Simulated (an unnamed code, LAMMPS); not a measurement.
**A ladder of settings on Al77Cu23 (at. %) with crystalline order left by the classical run (87 atoms)**

One fixed geometry of Al77Cu23 (at. %) with crystalline order left by the classical run (87 atoms) is solved on a ladder of settings. A setting counts as converged where the r.m.s. difference of forces stays under 1 % of the r.m.s. force.

Main program and level: unnamed code; Kohn-Sham DFT, PBE, PAW (set soft_2), plane waves.

## 1. The starting structure

The cell holds 87 atoms: 67 Al and 20 Cu. Cell: a = 11.156 Å, b = 11.156 Å, c = 11.156 Å, α = 90.0°, β = 90.0°, γ = 90.0°. 87 atoms (67 Al, 20 Cu) placed at random at 3.36 g/cm³, melted at 1800 K for 10 ps at fixed volume with the EAM Al-Cu potential (Cai and Ye, Phys. Rev. B 54, 8398 (1996)). Quenched from 1800 K to 300 K at 30 K/ps and zero pressure, held 5 ps.

Before any run, some limits are plain. The quench rate of 30 K/ps is many orders above laboratory rates, so the cell is likely richer in defects and strain than a real sample. The starting topology of bonds comes from the classical model, and needn't be the one that DFT or experiment would give. The electron count is odd and the run has no spin polarisation.

## 2. Making the structure

A classical potential supplies the starting structure, since it reaches far longer times than DFT.

This step: classical MD, EAM Al-Cu potential (Cai and Ye, Phys. Rev. B 54, 8398 (1996)) (LAMMPS 22 Jul 2025 - Update 4).

Input file in.lmp:

```
# melt-quench of Al67Cu20
units metal
atom_style atomic
boundary p p p
region box block 0 11.4970 0 11.4970 0 11.4970
create_box 2 box
mass 1 26.9815   # Al
mass 2 63.5460   # Cu
create_atoms 1 random 67 787295 NULL overlap 1.87 maxtry 2000
create_atoms 2 random 20 787302 NULL overlap 1.87 maxtry 2000
pair_style eam/alloy
pair_coeff * * AlCu.eam.alloy Al Cu
neigh_modify delay 0 every 1 check yes
thermo_style custom step time temp pe press density
thermo_modify norm yes
timestep 0.002
thermo 100
min_style cg
minimize 1e-4 1e-4 200 2000
reset_timestep 0
velocity all create 1800 787296 mom yes dist gaussian
fix lim all nve/limit 0.05
fix lan all langevin 1800 1800 0.2 787297 zero yes
thermo 500
run 1000 post no
unfix lim
unfix lan
thermo 833
fix md all nvt temp 1800 1800 0.2
run 5000 post no
unfix md
thermo 2500
fix md all npt temp 1800 300 0.2 iso 0 0 2
run 25000 post no
unfix md
thermo 1250
fix md all npt temp 300 300 0.2 iso 0 0 2
run 2500 post no
unfix md
write_dump all custom glass.dump id type xs ys zs modify sort id
```

Started as:

```sh
$ lmp -in in.lmp -log none -nocite
```

Numbers of over 12 decimals in the logs are rounded to 6 here.

The program printed:

```text
LAMMPS (22 Jul 2025 - Update 4)
Created orthogonal box = (0 0 0) to (11.497 11.497 11.497)
Created 67 atoms
Created 20 atoms
   Step          Time           Temp          PotEng         Press         Density
         0   0              0             -2.1958891      303845         3.3640684
        48   0.096          0             -3.378593      -51384.705      3.3640684
Minimization stats:
  Stopping criterion = energy tolerance
  Energy initial, next-to-last, final =
     -2.19588906044584  -3.37828341816304  -3.37859304771089
  Force two-norm initial, final = 63.941502 0.44715928
  Iterations, force evaluations = 48 57
   Step          Time           Temp          PotEng         Press         Density
         0   0              1800          -3.378593      -37320.957      3.3640684
       500   1              1711.2754     -3.1692816      40757.514      3.3640684
      1000   2              1945.8631     -3.1926008      33785.636      3.3640684
   Step          Time           Temp          PotEng         Press         Density
      1000   2              1945.8631     -3.1926008      33785.636      3.3640684
      1666   3.332          1507.4925     -3.1572108      44621.228      3.3640684
      2499   4.998          2101.3832     -3.1538411      51467.629      3.3640684
      3332   6.664          1681.7478     -3.1699629      36468.409      3.3640684
      4165   8.33           1733.7467     -3.1725038      40507.613      3.3640684
      4998   9.996          1827.9973     -3.1880178      38520.259      3.3640684
      5831   11.662         2010.3356     -3.1685531      43241.793      3.3640684
[... 1 line left out ...]
   Step          Time           Temp          PotEng         Press         Density
[... 12 lines left out ...]
   Step          Time           Temp          PotEng         Press         Density
     31000   62             277.22092     -3.4296003     -5733.4649      3.6962615
     31250   62.5           326.81437     -3.4246927     -3513.2324      3.6938514
     32500   65             312.54175     -3.4210327     -8963.7912      3.6684236
     33500   67             264.07921     -3.4239069     -8070.9676      3.6817262
```

## 3. Plane-wave single point

The first run fixes the reference, at a cutoff of 420 eV.

Input file input.yaml:

```yaml
crystal:
  lattice:
    - [11.15635, 0.0, 0.0]
    - [0.0, 11.15635, 0.0]
    - [0.0, 0.0, 11.15635]
  atoms:
    - { symbol: Al, position: [0.9346, 0.28336, 0.43122] }
    - { symbol: Al, position: [0.36603, 0.37501, 0.3261] }
    - { symbol: Al, position: [0.66495, 0.58592, 0.42133] }
    - { symbol: Al, position: [0.2941, 0.5392, 0.95577] }
    - { symbol: Al, position: [0.11902, 0.88853, 0.66823] }
    - { symbol: Al, position: [0.43082, 0.33453, 0.84952] }
    - { symbol: Al, position: [0.46296, 0.9183, 0.13452] }
    - { symbol: Al, position: [0.94799, 0.28585, 0.15095] }
    - { symbol: Al, position: [0.0508, 0.1075, 0.29492] }
    - { symbol: Al, position: [0.45714, 0.17882, 0.44692] }
    - { symbol: Al, position: [0.835, 0.23362, 0.68235] }
    - { symbol: Al, position: [0.83003, 0.4787, 0.02102] }
    - { symbol: Al, position: [0.05165, 0.5575, 0.90396] }
    - { symbol: Al, position: [0.50705, 0.69062, 0.58205] }
    - { symbol: Al, position: [0.37329, 0.84861, 0.70198] }
    - { symbol: Al, position: [0.46181, 0.06267, 0.78494] }
    - { symbol: Al, position: [0.98976, 0.57415, 0.16942] }
    - { symbol: Al, position: [0.30846, 0.03219, 0.55873] }
    - { symbol: Al, position: [0.32016, 0.89553, 0.94757] }
    - { symbol: Al, position: [0.01865, 0.08571, 0.53905] }
    - { symbol: Al, position: [0.66151, 0.30534, 0.10972] }
    - { symbol: Al, position: [0.40965, 0.85806, 0.43304] }
    - { symbol: Al, position: [0.6786, 0.69232, 0.08271] }
    - { symbol: Al, position: [0.29095, 0.79036, 0.24969] }
    - { symbol: Al, position: [0.08101, 0.58472, 0.65875] }
    - { symbol: Al, position: [0.48205, 0.18958, 0.19764] }
    - { symbol: Al, position: [0.07377, 0.31768, 0.62286] }
    - { symbol: Al, position: [0.7973, 0.66259, 0.60629] }
    - { symbol: Al, position: [0.16625, 0.89857, 0.42981] }
    - { symbol: Al, position: [0.69058, 0.07587, 0.77823] }
    - { symbol: Al, position: [0.81774, 0.45426, 0.27754] }
    - { symbol: Al, position: [0.4089, 0.60334, 0.37811] }
    - { symbol: Al, position: [0.42112, 0.68813, 0.08123] }
    - { symbol: Al, position: [0.77527, 0.15267, 0.25482] }
    - { symbol: Al, position: [0.58249, 0.25922, 0.65472] }
    - { symbol: Al, position: [0.61947, 0.50522, 0.70524] }
    - { symbol: Al, position: [0.33267, 0.1341, 0.98328] }
    - { symbol: Al, position: [0.32608, 0.27558, 0.64471] }
    - { symbol: Al, position: [0.3489, 0.53314, 0.71971] }
    - { symbol: Al, position: [0.40228, 0.37034, 0.0783] }
    - { symbol: Al, position: [0.67793, 0.84003, 0.48289] }
    - { symbol: Al, position: [0.88903, 0.46812, 0.72676] }
    - { symbol: Al, position: [0.04818, 0.82591, 0.24236] }
    - { symbol: Al, position: [0.97954, 0.75464, 0.51029] }
    - { symbol: Al, position: [0.74147, 0.65776, 0.84686] }
    - { symbol: Al, position: [0.49145, 0.69783, 0.85411] }
    - { symbol: Al, position: [0.84984, 0.92724, 0.64128] }
    - { symbol: Al, position: [0.70243, 0.92455, 0.12444] }
    - { symbol: Al, position: [0.17584, 0.33056, 0.83808] }
    - { symbol: Al, position: [0.68007, 0.30828, 0.8777] }
    - { symbol: Al, position: [0.20714, 0.22258, 0.44364] }
    - { symbol: Al, position: [0.06949, 0.90293, 0.9099] }
    - { symbol: Al, position: [0.55656, 0.51781, 0.203] }
    - { symbol: Al, position: [0.7362, 0.12927, 0.49144] }
    - { symbol: Al, position: [0.3244, 0.04815, 0.29488] }
    - { symbol: Al, position: [0.81226, 0.90203, 0.89391] }
    - { symbol: Al, position: [0.22936, 0.2304, 0.17233] }
    - { symbol: Al, position: [0.11271, 0.39635, 0.31523] }
    - { symbol: Al, position: [0.15698, 0.73329, 0.05565] }
    - { symbol: Al, position: [0.87062, 0.93952, 0.36995] }
    - { symbol: Al, position: [0.59632, 0.01215, 0.31438] }
    - { symbol: Al, position: [0.0873, 0.14792, 0.99375] }
    - { symbol: Al, position: [0.82719, 0.71425, 0.2861] }
    - { symbol: Al, position: [0.13534, 0.63126, 0.37568] }
    - { symbol: Al, position: [0.61207, 0.32938, 0.34857] }
    - { symbol: Al, position: [0.96929, 0.08001, 0.79415] }
    - { symbol: Al, position: [0.91294, 0.76367, 0.04217] }
    - { symbol: Cu, position: [0.2084, 0.08258, 0.76772] }
    - { symbol: Cu, position: [0.57093, 0.49876, 0.949] }
    - { symbol: Cu, position: [0.95428, 0.74829, 0.77212] }
    - { symbol: Cu, position: [0.6306, 0.83106, 0.71044] }
    - { symbol: Cu, position: [0.57047, 0.75733, 0.29134] }
    - { symbol: Cu, position: [0.92647, 0.30305, 0.90032] }
    - { symbol: Cu, position: [0.94553, 0.51523, 0.47843] }
    - { symbol: Cu, position: [0.49168, 0.43758, 0.5213] }
    - { symbol: Cu, position: [0.79653, 0.11422, 0.9799] }
    - { symbol: Cu, position: [0.94571, 0.99807, 0.10239] }
    - { symbol: Cu, position: [0.23948, 0.47117, 0.52012] }
    - { symbol: Cu, position: [0.55648, 0.00845, 0.58874] }
    - { symbol: Cu, position: [0.17851, 0.97311, 0.11556] }
    - { symbol: Cu, position: [0.56904, 0.10642, 0.98063] }
    - { symbol: Cu, position: [0.74056, 0.39864, 0.53804] }
    - { symbol: Cu, position: [0.11278, 0.40517, 0.0529] }
    - { symbol: Cu, position: [0.58107, 0.90102, 0.92072] }
    - { symbol: Cu, position: [0.25203, 0.70886, 0.56584] }
    - { symbol: Cu, position: [0.25716, 0.53664, 0.18319] }
    - { symbol: Cu, position: [0.23793, 0.71976, 0.82429] }
kpoints:
  mp_grid: { grid: [2, 2, 2] }
hamiltonian:
  xc: pbe
scf:
  occupations: { method: fermi_dirac, width: 0.1 }
output:
  forces: true
  stress: true
  populations: intrinsic
  dos:
    method: { smearing: { sigma: 0.15 } }
    de: 0.1
    projected: { site_lists: { Al: [Al], Cu: [Cu] } }
  eigenvalues: true
  write_density: true
  write_potential: true
  volumetric_format: npy
  elf: true
```

Started as:

```sh
$ dft run input.yaml --threads 4 --pin off --max-ram 8192MiB --backend cpu --events-out ev --progress --plain --runs-dir out
```

The program printed:

```text
Engine: dft, aarch64-unknown-linux-gnu
Pseudopotentials: kind: paw
Pseudopotential: Al, paw, valence charge 3, recommended cutoff 420 eV (normal), Al.paw
Pseudopotential: Cu, paw, valence charge 19, recommended cutoff 420 eV (normal), Cu.paw
[... 5 lines on functional and potentials left out ...]
Crystal: 87 atoms, lattice volume = 1388.566 Å³
Basis set: ecut = 420 eV, 27201 PW (Γ), exchange–correlation on 150×150×150 points (8 copies of the dense FFT grid, shifted against one another)
Bands: 378, of which v1, the nominal top of the filled ones, is band 291 counted from 1 (290 counted from 0)
Symmetry: 1 space group operations
Space group: P1 (ITA 1), of the structure as read, at distance tolerance 1.1e-4 Å
k-points: 8
[... 5 lines on functional and potentials left out ...]
Initial density: superposition of atomic densities (neutral atoms: chi_scale 0, normalization atom), corrected by the library's trained network
Initial wavefunctions: pseudopotential atomic-orbital guess
Functional: x = pbe(κ = 0.804, μ = 0.219515), c = pbe(β = 0.066725)
SCF iter   1: F=—  HF=-168510.844319 eV  |F-HF|=—  |Δ(HF+E_count)|=         —  Δρ=3.57e-3  dr2=2.31e-1  ethr=1.77e-3  ⟨swp⟩=6.4  Hψ=12539  notcnv=0  defer=160
preconditioner: auto → Kerker (q_TF=auto, 2.360 Å⁻¹)  [metal: Δε(μ)=0.040 eV  Ē_g=6.374 eV  σ=0.100 eV  W_gap=0.10  n_scr=304 (ndim 8)  ℏωp=20.4 eV  f_vac=0.000  D(μ)=33.30/eV (n_scr^D=202)]
SCF iter   2: F=—  HF=-168510.840700 eV  |F-HF|=—  |Δ(HF+E_count)|=   3.62e-3  Δρ=1.30e-3  dr2=5.32e-2  ethr=3.98e-5  ⟨swp⟩=2.1  Hψ=5107  notcnv=0  defer=181
SCF iter   3: F=—  HF=-168510.833099 eV  |F-HF|=—  |Δ(HF+E_count)|=   7.60e-3  Δρ=9.29e-4  dr2=2.47e-2  ethr=9.16e-6  ⟨swp⟩=2.5  Hψ=4508  notcnv=0  defer=181
SCF iter   4: F=—  HF=-168510.829314 eV  |F-HF|=—  |Δ(HF+E_count)|=   3.78e-3  Δρ=1.20e-4  dr2=4.26e-4  ethr=4.24e-6  ⟨swp⟩=3.0  Hψ=4739  notcnv=0  defer=181
SCF iter   5: F=—  HF=-168510.829241 eV  |F-HF|=—  |Δ(HF+E_count)|=   7.30e-5  Δρ=1.05e-4  dr2=1.35e-4  ethr=7.33e-8  ⟨swp⟩=2.0  Hψ=4653  notcnv=0  defer=181
SCF iter   6: F=—  HF=-168510.829175 eV  |F-HF|=—  |Δ(HF+E_count)|=   6.66e-5  Δρ=6.75e-5  dr2=3.89e-5  ethr=2.33e-8  ⟨swp⟩=2.0  Hψ=4935  notcnv=0  defer=181
SCF iter   7: F=—  HF=-168510.828256 eV  |F-HF|=—  |Δ(HF+E_count)|=   9.19e-4  Δρ=1.00e-5  dr2=2.02e-6  ethr=6.69e-9  ⟨swp⟩=2.0  Hψ=5024  notcnv=0  defer=181
SCF iter   8: F=—  HF=-168510.828256 eV  |F-HF|=—  |Δ(HF+E_count)|=   1.77e-7  Δρ=3.68e-6  dr2=2.21e-7  ethr=3.47e-10  ⟨swp⟩=2.0  Hψ=4910  notcnv=0  defer=181
SCF iter   9: F=-168510.828256 eV  HF=-168510.828256 eV  |F-HF|=8.58e-8  |Δ(HF+E_count)|=   1.54e-8  Δρ=2.40e-6  dr2=5.98e-8  ethr=1.72e-11  ⟨swp⟩=14.2  Hψ=18990  notcnv=0
SCF 1 converged in 9 iterations: F = -168510.828256 eV  dr2 = 5.98e-8
  greatest PAW one-centre occupation: 1.000 electrons in one spin orbital (limit 2), on the Cu atom at site 67 (counted from 0), in its partial waves of l = 0
SCF converged after 9 iterations
Free energy (F): -168510.828256 eV
Harris-Foulkes:  -168510.828256 eV  (|F-HF|=8.58e-8)
Internal energy: -168509.700980 eV  (E = F + TS)
E sigma→0 (E₀):  -168510.264618 eV
Entropy (-TS):   -1.127276 eV (-12.957 meV/atom)
Fermi energy:    9.144245 eV
--- Per-component energies (eV) ---
  E_band       = -9336.030231
  E_kinetic    = 7496.923529
  E_local      = -135817.173980  (includes V_loc(G=0)·N_el)
  E_nonlocal   = 8484.717670
  E_hartree    = 62004.392823
  E_xc         = -4438.678392
  E_vxc        = -4231.300419  (∫ρ·V_xc dr)
  E_paw        = -64566.605751  (= ΣΔE_a)
  E_vpaw       = -9277.976102  (= ΣTr[D̂ρ^β])
  E_aug_tail   = 0.005358  (compensation charges beyond the density's cutoff)
  E_ewald      = -41673.282238
  E_smearing   = -1.127276  (= −TS)
  E_closure    = 0.000000  (closes the sum)
  Σ components = -168510.828256   (vs F -168510.828256, Δ=0.00e0)
--- Forces (eV/Å), atoms counted from 1 ---
  atom   1  Al    -0.75344752     0.21071190    -0.25200926
  atom   2  Al    -0.10709389     0.26069895     0.17970739
  atom   3  Al    -0.30346249    -0.27023457    -0.02383700
  atom   4  Al    -0.50462483    -0.26933170    -0.57802560
  atom   5  Al     0.13225781    -0.16208107     0.22585025
  atom   6  Al     0.15897270     0.00893856    -0.12107648
  atom   7  Al     0.22660946     0.58743020    -0.21656573
  atom   8  Al    -0.26879975    -0.00013906    -0.30125649
  atom   9  Al    -0.11880545    -0.71858810    -0.42782462
  atom  10  Al     0.38774979    -0.01148695     0.48152779
  atom  11  Al     0.24820717     0.76198322    -0.25318878
  atom  12  Al    -0.40440637    -0.04888153    -0.45085417
  atom  13  Al    -0.43046260     0.33423243    -0.15578077
  atom  14  Al    -0.02917947    -0.61292883     0.39269636
[...]
atom  86  Cu     0.16267536     0.30850358     0.15108936
  atom  87  Cu    -0.48404080    -0.21077651    -0.02390567
  max |Σ_I F_I| component: 1.29e-5 eV/Å
--- Stress (GPa, compression-positive) ---
       -0.675055       0.189345       0.303526
        0.189345      -0.865289      -0.095965
        0.303526      -0.095965       0.336757
  P = ⅓ Tr σ = -0.4012 GPa (-4.012 kbar)
--- Band table (eV; the first three rows and the last of 8) ---
  k-point 0: bands = ["-104.1719", "-104.1658", "-104.1425", "-104.1155", [... 362 levels ...], "13.4366", "13.5061", "13.5314", "13.5660", "13.6001", "13.6115", "13.6475", "13.6897", "13.7362", "13.7801", "13.8024", "13.8516"]
[...]
--- intrinsic populations: 87 sites ---
  site symbol       q [e]
     0     Al      3.1611
     1     Al      3.1679
     2     Al      3.2393
[...]
86     Cu     18.3834
  spilling = 0.000000 (of n_electrons = 581.000000)
```

Elapsed: 4.3 min, on 4 threads of Arm Neoverse V1, shared host; peak memory 6 GiB; 17 min of CPU time.

The program notes that it cut back its work space to fit the memory limit.

Numbers from this run:

| Quantity | Value |
| --- | --- |
| free energy | -168510.8283 eV |
| free energy per atom | -1936.9061 eV/atom |
| SCF cycles | 9 |
| pressure | -0.4012 GPa |
| r.m.s. force component | 0.3394 eV/Å |
| longest force | 1.163 eV/Å |
| Fermi energy | 9.144 eV |
| levels partly filled by over 2 per cent | 113 |

The r.m.s. force component of 0.34 eV/Å and the pressure of -0.40 GPa set the scale for the differences below.

## 4. Accuracy high

The program's preset is set to high. The cutoff stays at 420 eV, so this doesn't test the plane-wave basis.

input.yaml, the sections that differ from step 3:

```yaml
output:
  forces: true
  stress: true
  populations: true
  dos:
    method: { smearing: { sigma: 0.1 } }
    de: 0.1
    projected: { site_lists: { Al: [Al], Cu: [Cu] } }
  eigenvalues: true
accuracy: high
# crystal, kpoints, hamiltonian, scf: as in step 3
```

The program printed:

```text
[...]
Crystal: 87 atoms, lattice volume = 1388.566 Å³
Basis set: ecut = 420 eV, 27201 PW (Γ), exchange–correlation on 180×180×180 points (8 copies of the dense FFT grid, shifted against one another)
Bands: 378, of which v1, the nominal top of the filled ones, is band 291 counted from 1 (290 counted from 0)
Symmetry: 1 space group operations
[...]
k-points: 8
[...]
SCF iter   1: F=—  HF=-168510.843598 eV  |F-HF|=—  |Δ(HF+E_count)|=         —  Δρ=3.57e-3  dr2=2.31e-1  ethr=1.77e-3  ⟨swp⟩=6.4  Hψ=12539  notcnv=0  defer=161
[...]
SCF iter  10: F=—  HF=-168510.828256 eV  |F-HF|=—  |Δ(HF+E_count)|=   8.67e-9  Δρ=7.05e-7  dr2=5.97e-9  ethr=8.72e-12  ⟨swp⟩=2.0  Hψ=5248  notcnv=0
SCF iter  11: F=-168510.828256 eV  HF=-168510.828256 eV  |F-HF|=1.75e-10  |Δ(HF+E_count)|=  1.16e-10  Δρ=1.28e-7  dr2=3.27e-10  ethr=1.00e-12  ⟨swp⟩=3.1  Hψ=7762  notcnv=0
SCF 1 converged in 11 iterations: F = -168510.828256 eV  dr2 = 3.27e-10
[...]
SCF converged after 11 iterations
Free energy (F): -168510.828256 eV
[...]
Internal energy: -168509.700979 eV  (E = F + TS)
E sigma→0 (E₀):  -168510.264618 eV
Entropy (-TS):   -1.127277 eV (-12.957 meV/atom)
Fermi energy:    9.144246 eV
[...]
Σ components = -168510.828256   (vs F -168510.828256, Δ=0.00e0)
--- Forces (eV/Å), atoms counted from 1 ---
  atom   1  Al    -0.75344781     0.21071112    -0.25200312
  atom   2  Al    -0.10709304     0.26069971     0.17970645
  atom   3  Al    -0.30346259    -0.27023234    -0.02383849
  atom   4  Al    -0.50462804    -0.26933094    -0.57801960
[...]
atom  87  Cu    -0.48404493    -0.21077958    -0.02390316
  max |Σ_I F_I| component: 1.96e-6 eV/Å
--- Stress (GPa, compression-positive) ---
       -0.675075       0.189345       0.303526
        0.189345      -0.865306      -0.095964
        0.303526      -0.095964       0.336734
  P = ⅓ Tr σ = -0.4012 GPa (-4.012 kbar)
--- Band table (eV; the first three rows and the last of 8) ---
[...]
--- Löwdin populations: 87 sites ---
  site symbol       q [e]
     0     Al      3.1005
     1     Al      3.1110
     2     Al      3.1787
[...]
86     Cu     18.3437
  spilling = 0.008114 (of n_electrons = 581.000000)
```

The job ended after 4.9 min (4 threads; peak memory 6.3 GiB; 17 min of CPU time).

Forces differ from the reference by 0.004 meV/Å r.m.s., 0.0011 % of their size, well within a tolerance of 1 %.

(Continued in part 2 of 2.)

[Logs are printed without paths, hosts, clocks, repeated set-up lines and the standing remarks that a program may print on its own settings, such as how far it seeks lower states.]

[Hosts, paths, dates, database ids (printed as entryN), source tags and the programs' standing remarks are cut or masked in the printed files.]
